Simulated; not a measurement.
# 1T-TiSe2 monolayer in a perpendicular field

Wanted: the out-of-plane response of the 1T-TiSe2 monolayer. A positive field points along +c.

Program: an electronic-structure code. Level of theory: plane-wave DFT, PBE-D3(BJ), built-in PAW (set soft_1); PAW set soft_1, in the first sound run; inputs show where later runs differ. Results are calculated unless marked as measured.

Report form: the programs' logs are mostly left out.

## 1. The structure

The cell holds 3 atoms: 2 Se and 1 Ti. Its edges and angles: a = 3.540 Å, b = 3.540 Å, c = 37.805 Å, α = 90.0°, β = 90.0°, γ = 120.0°. Vacuum lies along c.

## 2. Relaxation

The starting cell is a guess, so the in-plane lattice and the atoms are relaxed first, with the slab cut off from its images along the normal.

The input, input.yaml:

```yaml
crystal:
  lattice:
    - [3.54, 0.0, 0.0]
    - [-1.77, 3.0657299294, 0.0]
    - [0.0, 0.0, 37.80493759]
  atoms:
    - { symbol: Se, position: [0.6666666667, 0.3333333333, 0.4549670254] }
    - { symbol: Ti, position: [0.0, 0.0, 0.5] }
    - { symbol: Se, position: [0.3333333333, 0.6666666667, 0.5450329746] }
  periodic: [true, true, false]
kpoints:
  mp_grid: { grid: [12, 12, 1] }
hamiltonian:
  xc: pbe
  dispersion: d3bj
  pseudopotentials: { kind: paw, paw: { folder: soft_1 } }
scf:
  occupations: { method: fermi_dirac, width: 0.05 }
  convergence: { dr2_threshold: 1.0e-09 }
relax:
  f_tol: 0.004
  max_steps: 90
  cell: {}
output:
  write_potential: true
  write_density: true
  volumetric_format: npy
```

Run with:

```bash
$ dft run input.yaml --threads 4 --pin off --max-ram 6144MiB --backend cpu --events-out ev --progress --plain --runs-dir out
```

The job ended after 22 s (4 threads of Arm Neoverse V1, shared host; peak memory 0.79 GiB).

Step by step:

```csv
step,energy less that of the first step (eV),largest force component (eV/Å),volume (Å³)
1,0.0000,1.4909,410.29
2,-0.2421,0.4282,406.12
3,-0.2633,0.0365,402.09
4,-0.2654,0.0148,398.49
5,-0.2657,0.0002,396.55
6*,-0.2654,0.0000,396.55
```

Relaxation steps marked * repeat the geometry before them on a plane-wave basis chosen anew for their cell, so energy and pressure can jump there.

The run keeps the 12 symmetry operations that it works with, so distortions that break them were not tested.

```csv
cell as run,before,after,change
a (Å),3.540,3.480,-1.7 %
b (Å),3.540,3.480,-1.7 %
```

The atoms that moved most (Å, along periodic axes as changes of fractional coordinates times the final cell, across vacuum about the mean position):

```csv
atom,dx,dy,dz,length
Se3,0.000,0.000,-0.136,0.136
Se1,0.000,0.000,0.136,0.136
```

The relaxed structure:

```xyz
3
Lattice="3.4802 0.0000 0.0000 -1.7401 3.0140 0.0000 0.0000 0.0000 37.8049" Properties=species:S:1:pos:R:3
Se    1.7401    1.0047   17.3359
Ti    0.0000    0.0000   18.9025
Se    0.0000    2.0093   20.4690
```

This step gave:

```yaml
energy_at_zero_smearing: -13442.1151 eV
```

The lattice constant a goes from 3.540 to 3.480 Å.

## 3. Atoms held, field 0

A sawtooth potential applies the field, turning back in the middle of the vacuum. With the dipole correction the typed value is the field outside the slab. The induced dipole is small, so the SCF threshold is tight.

The cell differs from the one that the last finished run ended in (c 37.805 → 21.133 Å).

The input, input.yaml:

```yaml
crystal:
  lattice:
    - [3.4802322218, 0.0, 0.0]
    - [-1.7401161109, 3.0139695152, 0.0]
    - [0.0, 0.0, 21.1331243837]
  atoms:
    - { symbol: Se, position: [0.6666666667, 0.3333333333, 0.4258717186] }
    - { symbol: Ti, position: [0.0, 0.0, 0.5] }
    - { symbol: Se, position: [0.3333333333, 0.6666666667, 0.5741282814] }
kpoints:
  mp_grid: { grid: [18, 18, 1] }
  band_path:
    path: [[0, 0, 0], [0.5, 0, 0], [0.33333333, 0.33333333, 0], [0, 0, 0]]
    npoints: 16
hamiltonian:
  xc: pbe
  dispersion: d3bj
  pseudopotentials: { kind: paw, paw: { folder: soft_1 } }
scf:
  occupations: { method: fermi_dirac, width: 0.02585 }
  convergence: { dr2_threshold: 1.0e-10 }
efield:
  axis: 3
  dipole_correction: true
  ramp_position: 0.97
  ramp_width: 0.06
  amplitude: 0
output:
  dos: { projected: true, e_range: [-6, 5] }
  bader: true
  write_potential: true
  write_density: true
  volumetric_format: npy
  elf: true
```

The job ended after 18 s (4 threads; peak memory 0.63 GiB).

This step gave:

```
energy at zero smearing   : -13442.1153 eV
work function, upper face : 5.258 eV
dipole along the normal   : 4.10e-7 e·Å
```

Running mean over a fixed 2.8 Å (it still follows the layers) of the planar mean; the ramp of the sawtooth is left out. Table of electron's electrostatic potential energy less the Fermi level by z:

z (Å), electron's electrostatic potential energy less the Fermi level (eV) and a bar from the least value:
```
      3.0       5.26 ##############################
      3.5       5.26 ##############################
      4.0       5.26 ##############################
      4.5       5.26 ##############################
      5.0       5.26 ##############################
      5.5       5.25 ##############################
      6.0       5.21 ##############################
      6.5       5.05 #############################
      7.0       4.33 ############################
      7.5       3.03 ########################
      8.0       1.59 ####################
      8.5      -0.20 ################
      9.0      -2.47 ##########
      9.5      -4.80 ####
     10.0      -5.88 #
     10.5      -6.23 
     11.0      -6.01 #
     11.5      -5.23 ###
     12.0      -3.14 ########
     12.5      -0.74 ##############
     13.0       1.14 ###################
     13.5       2.68 #######################
     14.0       4.01 ###########################
     14.5       4.94 #############################
     15.0       5.19 ##############################
     15.5       5.24 ##############################
     16.0       5.25 ##############################
     16.5       5.26 ##############################
     17.0       5.26 ##############################
     17.5       5.26 ##############################
     18.0       5.26 ##############################
```

The density of states has structure finer than the step of the table below, so its rows give means over 0.25 eV, whole bins alone (the curve runs from -6 to 1.99 eV). Peaks (eV: height): -4.040: 15.5, -3.130: 7.04, -2.770: 5.72, -2.060: 8.24, 0.620: 7.47, 1.500: 10.6, 1.770: 14.7.

The density of states by energy, zero at the Fermi level; means over each step:

```csv
energy (eV),density of states (states/eV a cell)
-5.50,0
-5.25,0.0880
-5.00,0.950
-4.75,1.05
-4.50,1.90
-4.25,2.13
-4.00,5.58
-3.75,2.24
-3.50,0.997
-3.25,1.65
-3.00,3.12
-2.75,3.37
-2.50,3.49
-2.25,4.53
-2.00,4.41
-1.75,2.71
-1.50,2.14
-1.25,2.77
-1.00,2.35
-0.75,0.903
-0.50,0.519
-0.25,0.351
0.00,0.978
0.25,1.54
0.50,2.78
0.75,2.08
1.00,1.36
1.25,3.19
1.50,5.72
1.75,5.93
```

Projected DOS per atom over height of the atomic layer and energy from the Fermi level. Layers: Se Ti Se from below.

Ten even steps from '_' (0.00 states/eV) to '@' (4.88 states/eV), each cell a mean:
```
__**__
..@@..
__::__
__--__
__--__
__..__
______
______
::__::
..__..
::..::
------
::::::
::..::
..__..
..__..
--..--
..__..
______
______
______
______
```
Columns: height of the atomic layer (Å) from 9 to 12.1; rows upwards: energy from the Fermi level (eV) from -5.96 to 1.96.

Electronic bands along the path, in eV, zero at the Fermi level:

```csv
point,band 19,band 20,band 21,band 22,band 23,band 24,band 25,band 26
Γ,-2.09,-1.56,0.52,0.52,0.61,0.61,0.77,3.58
halfway,-2.77,-2.04,-1.16,-0.80,0.27,1.54,1.57,2.64
M,-2.76,-2.28,-1.95,-0.98,-0.09,1.48,1.88,3.45
halfway,-2.79,-2.60,-2.25,-2.03,0.71,1.54,1.73,2.82
K,-4.02,-2.78,-2.33,-2.33,1.27,1.50,1.50,2.99
halfway,-3.06,-2.08,-1.82,-1.09,0.71,1.25,1.75,2.62
Γ,-2.09,-1.56,0.52,0.52,0.61,0.61,0.77,3.58
```

ELF in the ca plane at fractional y = 0.000, with atoms of Ti within 0.2 Å of it. It is the smooth field of the valence electrons, not physical close to the nuclei.

Ten even steps from '0' (0.00) to '9' (0.74), each cell a mean:
```
00000000000000000001213999611110000000000000
00000000000000000134542576335532100000000000
00000000000000012578985211379886310000000000
00000000000000025899998523799998631000000000
00000000000000135899998634899999741000000000
00000000000000014689997312589997521000000000
00000000000000001356763233257764200000000000
00000000000000000012322899513321000000000000
00000000000000000001104989711100000000000000
```
Columns run along c (16.0 Å, from fractional 0.08 to 0.84 of the cell), rows up along a (3.5 Å). Atoms in or near the plane, at fractional coordinates: Ti at (0.50, 0.00).

Electrostatic potential energy in the ca plane at fractional y = 0.000, with atoms of Ti within 0.2 Å of it. With pseudopotentials it is smooth inside the atoms' cores, unlike the true potential.

Ten even steps from '0' (-34 eV) to '9' (4 eV), each cell a mean:
```
99999999999999999999973000168999999999999999
99999999999999999999986201478999999999999999
99999999999999999998888766788899999999999999
99999999999999999987778888887789999999999999
99999999999999999987678888876689999999999999
99999999999999999998788878887889999999999999
99999999999999999999887534688899999999999999
99999999999999999999984000278999999999999999
99999999999999999999972000058999999999999999
```
Columns run along c (16.0 Å, from fractional 0.08 to 0.84 of the cell; values clipped at the 3rd and 97th percentile), rows up along a (3.5 Å). Atoms in or near the plane, at fractional coordinates: Ti at (0.50, 0.00).

Valence density in the ca plane at fractional y = 0.000, with atoms of Ti within 0.2 Å of it. It is the smooth field of the valence electrons, not physical close to the nuclei.

Values in units of 1e0 e/Å³, 5 rows by 16 columns, each cell a mean:
```
0.0 0.0 0.0 0.0 0.0 0.0 0.0 0.2 3.0 2.8 0.1 0.0 0.0 0.0 0.0 0.0
0.0 0.0 0.0 0.0 0.0 0.0 0.1 0.3 0.3 0.3 0.3 0.1 0.0 0.0 0.0 0.0
0.0 0.0 0.0 0.0 0.0 0.0 0.2 0.4 0.2 0.2 0.4 0.1 0.0 0.0 0.0 0.0
0.0 0.0 0.0 0.0 0.0 0.0 0.1 0.3 0.5 0.5 0.3 0.1 0.0 0.0 0.0 0.0
0.0 0.0 0.0 0.0 0.0 0.0 0.0 0.1 4.3 4.1 0.1 0.0 0.0 0.0 0.0 0.0
```
Columns run along c (16.0 Å, from fractional 0.08 to 0.84 of the cell), rows up along a (3.5 Å). Atoms in or near the plane, at fractional coordinates: Ti at (0.50, 0.00).

The work function of the upper face is 5.26 eV.

## 4. Single point, field 0.1 V/Å

Edit input.yaml of step 3 so:

```diff
@@ -24,8 +24,6 @@
   dipole_correction: true
-  ramp_position: 0.97
-  ramp_width: 0.06
-  amplitude: 0
+  ramp_position: 0.9479
+  ramp_width: 0.1041
+  amplitude: 0.1
 output:
-  dos: { projected: true, e_range: [-6, 5] }
-  bader: true
   write_potential: true
@@ -33,2 +31 @@
   volumetric_format: npy
-  elf: true
```

Run time: 10 s. Hardware: 4 threads; peak memory 0.59 GiB; 40 s of CPU time.

The dipole is 0.0311 e·Å.

## 5. Atoms held, field -0.1 V/Å

Edit input.yaml of step 4 so:

```diff
@@ -26,3 +26,3 @@
   ramp_width: 0.1041
-  amplitude: 0.1
+  amplitude: -0.1
 output:
```

Elapsed: 11 s, on 4 threads; peak memory 0.59 GiB; 41 s of CPU time.

The dipole is -0.0311 e·Å.

## 6. Atoms held, field 0.5 V/Å

Edit input.yaml of step 5 so:

```diff
@@ -24,5 +24,5 @@
   dipole_correction: true
-  ramp_position: 0.9479
-  ramp_width: 0.1041
-  amplitude: -0.1
+  ramp_position: 0.8707
+  ramp_width: 0.2587
+  amplitude: 0.5
 output:
```

It took 11 s on 4 threads; peak memory 0.59 GiB; 41 s of CPU time.

The dipole is 0.156 e·Å.

## 7. Atoms held, field -0.3 V/Å

Edit input.yaml of step 6 so:

```diff
@@ -24,6 +24,8 @@
   dipole_correction: true
-  ramp_position: 0.8707
-  ramp_width: 0.2587
-  amplitude: 0.5
+  ramp_position: 0.9446
+  ramp_width: 0.1109
+  amplitude: -0.3
 output:
+  dos: { projected: true, e_range: [-6, 5] }
+  bader: true
   write_potential: true
@@ -31 +33,2 @@
   volumetric_format: npy
+  elf: true
```

Wall time 17 s (4 threads); peak memory 0.6 GiB; 68 s of CPU time.

The dipole is -0.0933 e·Å.

## 8. Response, atoms held

This step: plane-wave DFT, PBE-D3(BJ), built-in PAW (set soft_1); response to a field along the normal, atoms held; PAW set soft_1.

The dipoles give the slope, and the difference of two potentials shows where the field is screened.

This step gave:

* equivalent conductor thickness p/(ε₀AE): 5.363 Å
* distance between the outer atoms: 3.133 Å

Table of dipole of the cell by applied field:

```csv
applied field (V/Å),dipole of the cell (e·Å)
-0.300,-0.0933
-0.100,-0.0311
0.000,4.1e-7
0.100,0.0311
0.500,0.156
```

Local field over the applied field, running mean. From the potentials at -0.1 and 0.1 V/Å; running mean over 2.5 Å. The local field over applied field by z:

```csv
z (Å),local field over applied field
4.11,0.999
4.40,0.999
4.84,0.997
5.14,0.994
5.58,0.986
5.87,0.973
6.16,0.952
6.60,0.891
6.90,0.825
7.19,0.737
7.63,0.586
7.92,0.480
8.37,0.324
8.66,0.227
8.95,0.147
9.39,0.0742
9.69,0.0516
9.98,0.0382
10.42,0.0251
10.71,0.0251
11.15,0.0382
11.45,0.0516
11.74,0.0742
12.18,0.147
12.47,0.227
12.77,0.324
13.21,0.480
13.50,0.586
13.94,0.737
14.24,0.825
14.53,0.891
14.97,0.952
15.26,0.973
15.56,0.986
16.00,0.994
16.29,0.997
16.73,0.999
17.02,0.999
```

Electrons, planar mean, per unit field. The induced electron density by z:

```csv
z (Å),induced electron density (e/Å³ per V/Å)
4.11,2.1e-6
4.40,4.2e-6
4.84,1.2e-5
5.14,2.3e-5
5.58,6.3e-5
5.87,1.2e-4
6.16,2.3e-4
6.60,5.5e-4
6.90,9.7e-4
7.19,0.00163
7.63,0.00303
7.92,0.00373
8.37,0.00260
8.66,0.00109
8.95,6.1e-4
9.39,7.4e-4
9.69,2.2e-4
9.98,-8.0e-4
10.42,-3.4e-4
10.71,3.4e-4
11.15,8.0e-4
11.45,-2.2e-4
11.74,-7.4e-4
12.18,-6.1e-4
12.47,-0.00109
12.77,-0.00260
13.21,-0.00373
13.50,-0.00303
13.94,-0.00163
14.24,-9.7e-4
14.53,-5.5e-4
14.97,-2.3e-4
15.26,-1.2e-4
15.56,-6.3e-5
16.00,-2.3e-5
16.29,-1.2e-5
16.73,-4.2e-6
17.02,-2.1e-6
```

By hand: between -0.1 and 0.1 V/Å the dipole changes by 0.06217 e·Å, a slope of 0.3109 e·Å²/V. A perfect conductor of thickness t has p = ε₀AEt, so t = 180.95 × 0.3109 / 10.489 = 5.36 Å (e/ε₀ = 180.95 V·Å, A in Å²).

The induced dipole is that of a conductor 5.36 Å thick.

## 9. With spin-orbit coupling, k-mesh 12×12×1

This step: plane-wave DFT, PBE, fully relativistic PAW with spin-orbit coupling; PAW set soft_1.

Heavy atoms split their bands by spin-orbit coupling, so this run uses fully relativistic files and two-component states.

The input, input.yaml:

```yaml
crystal:
  lattice:
    - [3.4802322218, 0.0, 0.0]
    - [-1.7401161109, 3.0139695152, 0.0]
    - [0.0, 0.0, 21.1331243837]
  atoms:
    - { symbol: Se, position: [0.6666666667, 0.3333333333, 0.4258717186] }
    - { symbol: Ti, position: [0.0, 0.0, 0.5] }
    - { symbol: Se, position: [0.3333333333, 0.6666666667, 0.5741282814] }
kpoints:
  mp_grid: { grid: [12, 12, 1] }
  band_path:
    path: [[0, 0, 0], [0.5, 0, 0], [0.33333333, 0.33333333, 0], [0, 0, 0]]
    npoints: 16
hamiltonian:
  xc: pbe
  pseudopotentials: { kind: paw_fr, paw: { folder: soft_1 } }
magnetization:
  noncollinear: true
  spin_orbit: true
scf:
  occupations: { method: fermi_dirac, width: 0.02585 }
  convergence: { dr2_threshold: 1.0e-09 }
efield:
  axis: 3
  dipole_correction: true
  ramp_position: 0.97
  ramp_width: 0.06
  amplitude: 0
output:
  write_potential: true
  write_density: true
  volumetric_format: npy
```

Run time: 48 s. Hardware: 4 threads; peak memory 1.4 GiB.

This step gave:

- energy at zero smearing: -13441.5967 eV
- work function, upper face: 5.274 eV
- dipole along the normal: -1.51e-5 e·Å

Electronic bands along the path, in eV, zero at the Fermi level:

```csv
point,band 41,band 42,band 43,band 44,band 45,band 46,band 47,band 48
Γ,0.46,0.46,0.53,0.53,0.54,0.54,0.79,0.79
halfway,-1.16,-1.16,-0.76,-0.76,0.29,0.29,1.54,1.54
M,-1.95,-1.95,-0.95,-0.95,-0.07,-0.07,1.49,1.49
halfway,-2.27,-2.27,-1.98,-1.98,0.73,0.73,1.55,1.55
K,-2.32,-2.32,-2.30,-2.30,1.29,1.29,1.49,1.49
halfway,-1.81,-1.81,-1.07,-1.07,0.73,0.73,1.26,1.26
Γ,0.46,0.46,0.53,0.53,0.54,0.54,0.79,0.79
```

The work function of the upper face is 5.27 eV.

## 10. With spin-orbit coupling, k-mesh 12×12×1, field 0.3 V/Å

The same in a field along the normal.

Edit input.yaml of step 9 so:

```diff
@@ -11,5 +11,3 @@
   mp_grid: { grid: [12, 12, 1] }
-  band_path:
-    path: [[0, 0, 0], [0.5, 0, 0], [0.33333333, 0.33333333, 0], [0, 0, 0]]
-    npoints: 16
+  band_path: { path: [[0, 0, 0], [0.12, 0, 0]], npoints: 24 }
 hamiltonian:
@@ -26,5 +24,5 @@
   dipole_correction: true
-  ramp_position: 0.97
-  ramp_width: 0.06
-  amplitude: 0
+  ramp_position: 0.9446
+  ramp_width: 0.1109
+  amplitude: 0.3
 output:
```

The job ended after 39 s (4 threads; peak memory 1.4 GiB).

Numbers from this step:

```yaml
energy_at_zero_smearing: -13441.6107 eV
dipole_along_the_normal: 0.09326 e·Å
```

The dipole is 0.0933 e·Å.

## 11. A changed input: scf.algorithm = "density_mixing"

This step: plane-wave DFT, PBE-D3(BJ), built-in PAW (set soft_1).

A run with a changed input: it repeats the earlier run at 0.1 V/Å with scf.algorithm to density_mixing.

input.yaml, the sections that differ from step 10:

```yaml
kpoints:
  mp_grid: { grid: [18, 18, 1] }
  band_path:
    path: [[0, 0, 0], [0.5, 0, 0], [0.33333333, 0.33333333, 0], [0, 0, 0]]
    npoints: 16
hamiltonian:
  xc: pbe
  dispersion: d3bj
  pseudopotentials: { kind: paw, paw: { folder: soft_1 } }
scf:
  occupations: { method: fermi_dirac, width: 0.02585 }
  convergence: { dr2_threshold: 1.0e-10 }
  algorithm: density_mixing
efield:
  axis: 3
  dipole_correction: true
  ramp_position: 0.9479
  ramp_width: 0.1041
  amplitude: 0.1
# crystal, output: as in step 10
# magnetization: removed
```

The job ended after 10 s (4 threads; peak memory 0.59 GiB).

Numbers from this step:

* energy at zero smearing: -13442.1168 eV
* dipole along the normal: 0.03109 e·Å

Electronic bands along the path, in eV, zero at the Fermi level:

```csv
point,band 19,band 20,band 21,band 22,band 23,band 24,band 25,band 26
Γ,-2.09,-1.56,0.52,0.52,0.61,0.61,0.77,3.58
halfway,-2.77,-2.04,-1.16,-0.80,0.27,1.54,1.57,2.64
M,-2.76,-2.28,-1.95,-0.98,-0.09,1.48,1.88,3.45
halfway,-2.79,-2.60,-2.25,-2.03,0.71,1.54,1.73,2.82
K,-4.02,-2.78,-2.34,-2.32,1.27,1.50,1.50,2.99
halfway,-3.06,-2.08,-1.82,-1.09,0.71,1.25,1.75,2.62
Γ,-2.09,-1.56,0.52,0.52,0.61,0.61,0.77,3.58
```

```csv
quantity,this run,earlier run,difference
dipole along the normal (e·Å),0.03109,0.03109,0
```

The dipole moves by under 0.5 % or 5e-5 e·Å.

Of the bands kept, 3 cross the Fermi level on this path.

## 12. Results

```yaml
gap_without_field: none
work_function_upper_face: 5.26 eV
equivalent_conductor_thickness_atoms_held: 5.36 Å
```

In words: The induced dipole equals that of a perfect conductor 5.36 Å thick, while the outer atoms lie 3.13 Å apart. There is no gap over 0.03 eV, with or without the field. The main runs have no spin polarisation; a magnetic state could lie lower and would change these results. The field series itself is without spin-orbit coupling.

[Logs are printed without paths, hosts, clocks, repeated set-up lines and the standing remarks that a program may print on its own settings, such as how far it seeks lower states.]

[Hosts, paths, dates, database ids (printed as entryN), source tags and the programs' standing remarks are cut or masked in the printed files.]

[Maps of the electrostatic potential energy from the program leave out the sawtooth potential of an applied field or a dipole correction, so their vacuum need not be flat; planar profiles and work functions include it.]
